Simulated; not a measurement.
# SnS2 monolayer (1T): modes against uniaxial strain along a, the zigzag direction, with the width clamped, part 3 of 3

Aim: how do the optical modes of SnS2 monolayer (1T) shift and split under this strain?

DFT PBE, scalar-relativistic, plane waves, PAW; PAW set soft_1.

So far, highest optical mode at the zone centre (no LO-TO term) (cm⁻¹): step 5 (zone-centre response at rest) 343; step 7 (strain 5 %) 328.

### Step 9. Zone-centre modes of the member: uniaxial strain of -3 % along a, the zigzag direction, with the width clamped

The zone-centre modes follow for uniaxial strain of -3 % along a, the zigzag direction, with the width clamped.

The input, input.yaml:

```yaml
crystal:
  lattice:
    - [3.5904314562, 0.0, 0.0]
    - [-1.7952157281, 3.205572012, 0.0]
    - [0.0, 0.0, 29.504]
  atoms:
    - { symbol: Sn, position: [0.0, 0.0, 0.3389370933] }
    - { symbol: S, position: [0.3327271341, 0.6654542682, 0.3896946792] }
    - { symbol: S, position: [0.6672728659, 0.3345457318, 0.2881795074] }
  periodic: [true, true, false]
kpoints:
  mp_grid: { grid: [9, 9, 1] }
hamiltonian:
  xc: pbe
  pseudopotentials: { kind: paw, paw: { folder: soft_1 } }
scf:
  occupations: { method: fixed }
output:
  eigenvalues: true
phonons:
  method: dfpt
```

Launch:

```console
> dft run input.yaml --threads 4 --pin off --max-ram 16384MiB --backend cpu --events-out ev --progress --plain --runs-dir out
```

Numbers of over 12 decimals in the logs are rounded to 6 here.

The log of the run:

```text
[...]
Crystal: 3 atoms, lattice volume = 339.573 Å³
Basis set: ecut = 420 eV, 6557 PW (Γ), exchange–correlation on 60×60×400 points (8 copies of the dense FFT grid, shifted against one another)
Bands: 17, of which v1, the nominal top of the filled ones, is band 13 counted from 1 (12 counted from 0)
Symmetry: 4 space group operations
[...]
k-point 2: bands = [... 9 lower, -8.3249, -7.9542, -7.4310, -6.6600, -3.8903, -1.7265, -0.7619, -0.2581]
  k-point 24: bands = [... 9 lower, -9.8009, -8.6186, -7.8009, -7.0884, -4.0949, -1.1729, -0.5769, -0.0644]
[...]
ASR residual: 2.146e-4 → 0.000e0 eV/Å²; symmetrization residual: 6.175e-6 eV/Å²
[...]
ASR residual per site (eV/Å²): 8.55e-5 2.15e-4 2.12e-4
  Γ frequencies (cm⁻¹): 0.00 0.00 0.00 186.14 191.27 192.25 207.49 303.73 353.94
[...]
[key lines of the parts left out:]
SCF converged after 10 iterations
Free energy (F): -7829.530467 eV
Fermi energy:    -6.628830 eV
```

Wall time 32 s (4 threads of Arm Neoverse V2, shared host); peak memory 1 GiB.

Numbers from this step:

```yaml
sum_rule_residual_before_enforcement: 2.15e-4 eV/Å²
highest_optical_mode_at_the_zone_centre_no_lo_to_term: 353.9 cm⁻¹
lowest_optical_zone_centre_mode: 186.1 cm⁻¹
```

Without the LO-TO term. Patterns of degenerate modes are one choice out of their space. The modes at Γ (shares of kinetic energy by element, %):

```
mode  frequency (cm⁻¹)  symmetry  Sn %  S %
   1               0.0  acoustic    65   35
   2               0.0  acoustic    65   35
   3               0.0  acoustic    65   35
   4             186.1        Ag     0  100
   5             191.3        Bg     0  100
   6             192.2        Bu    35   65
   7             207.5        Au    35   65
   8             303.7        Ag     0  100
   9             353.9        Bu    35   65
```

The lowest optical mode is real, 186 cm⁻¹, and the highest lies at 353.9 cm⁻¹.

For the highest optical mode at the zone centre (no LO-TO term), step 5 gave 343 cm⁻¹; this run, with strain -3 %, gives 354 cm⁻¹ (+3 %).

### Step 10. The series together

The members are set side by side, also those not shown above.

Energies are extrapolated to zero smearing, and E0 is that at rest; the cell is clamped and the atoms are relaxed. State of the crystal along the series:

```
strain (%)  E - E0 (meV/atom)  gap on mesh (eV)
        -3              8.333             1.444
        -2              3.604             1.513
        -1             0.8758             1.577
         0                  0             1.637
         1              0.835             1.596
         2              3.243             1.559
         3              7.092             1.518
         4              12.26             1.479
         5              18.62             1.444
```

Optical modes are counted from below at rest and tracked from member to member by their patterns, and modes that stay within 0.3 cm⁻¹ of each other stand once; labels, where given, are those at rest, then, where named, those of the strained cell; the cell is clamped and the atoms are relaxed. Optical modes along the series:

```
strain (%)  optical mode 1 Eg to Bg single part (cm⁻¹)  optical mode 2 Eg to Ag single part (cm⁻¹)  optical mode 3 Eu to Au single part (cm⁻¹)  optical mode 4 Eu to Bu single part (cm⁻¹)  optical mode 5 A1g to Ag (cm⁻¹)  optical mode 6 A2u to Bu (cm⁻¹)
        -3                                       191.3                                       186.1                                       207.5                                       192.2                            303.7                            353.9
        -2                                       189.9                                       186.4                                       203.4                                       192.7                            300.9                            350.2
        -1                                       188.5                                       186.8                                       198.8                                       193.3                            297.9                            346.6
         0                                       187.2                                       187.2                                       193.9                                       193.9                            294.9                            343.1
         1                                       185.9                                       187.6                                       188.6                                       194.7                              292                            339.6
         2                                       184.6                                       188.1                                       182.7                                       195.5                            288.9                            336.4
         3                                       183.4                                       188.6                                       176.5                                       196.2                            285.9                            333.2
         4                                       182.2                                       189.1                                       169.8                                       196.9                              283                            330.3
         5                                       181.2                                       189.6                                       162.8                                       197.5                            280.1                            327.6
```

Value and slope at zero strain of a cubic (a lower polynomial where under five rows exist) through the rows within 2 % of rest. Slopes at rest:

| mode | frequency (cm⁻¹) | shift per percent of strain (cm⁻¹) |
| --- | --- | --- |
| optical mode 1 Eg to Bg single part | 187.2 | -1.33 |
| optical mode 2 Eg to Ag single part | 187.2 | 0.42 |
| optical mode 3 Eu to Au single part | 193.9 | -5.09 |
| optical mode 4 Eu to Bu single part | 194 | 0.67 |
| optical mode 5 A1g to Ag | 294.9 | -2.97 |
| optical mode 6 A2u to Bu | 343.1 | -3.49 |

### Step 11. Results

| Quantity | Value |
| --- | --- |
| members | 9 |
| highest optical mode at the zone centre (no LO-TO term), at rest | 343.1 cm⁻¹ |
| optical mode 3 Eu to Au single part, shift per percent | -5.09 cm⁻¹ |
| optical mode 4 Eu to Bu single part, shift per percent | 0.67 cm⁻¹ |
| optical mode 5 A1g to Ag, shift per percent | -2.97 cm⁻¹ |
| optical mode 6 A2u to Bu, shift per percent | -3.49 cm⁻¹ |

The strain lowers the symmetry: the level at 193.9 cm⁻¹ splits, into 162.8 and 197.5 cm⁻¹ at +5 %. The fastest shift in the table of slopes is -5.1 cm⁻¹ for each percent (optical mode 3 Eu to Au single part). The width is clamped, so the contraction across the strain that a free sheet shows is left out. These are harmonic frequencies at zero temperature: anharmonic shifts, linewidths and thermal expansion are left out. Spin-orbit coupling is left out, which can matter for the heavy elements here. The starting cell was built on a prototype and not taken from a measurement. Only the zone centre was solved, so an instability at another wavevector cannot show here. In a sheet the LO-TO splitting vanishes at the zone centre, so no such term is missing here.

[Logs are printed without paths, hosts, clocks, repeated set-up lines and the standing remarks that a program may print on its own settings, such as how far it seeks lower states.]

[Hosts, paths, dates, database ids (printed as entryN), source tags and the programs' standing remarks are cut or masked in the printed files.]
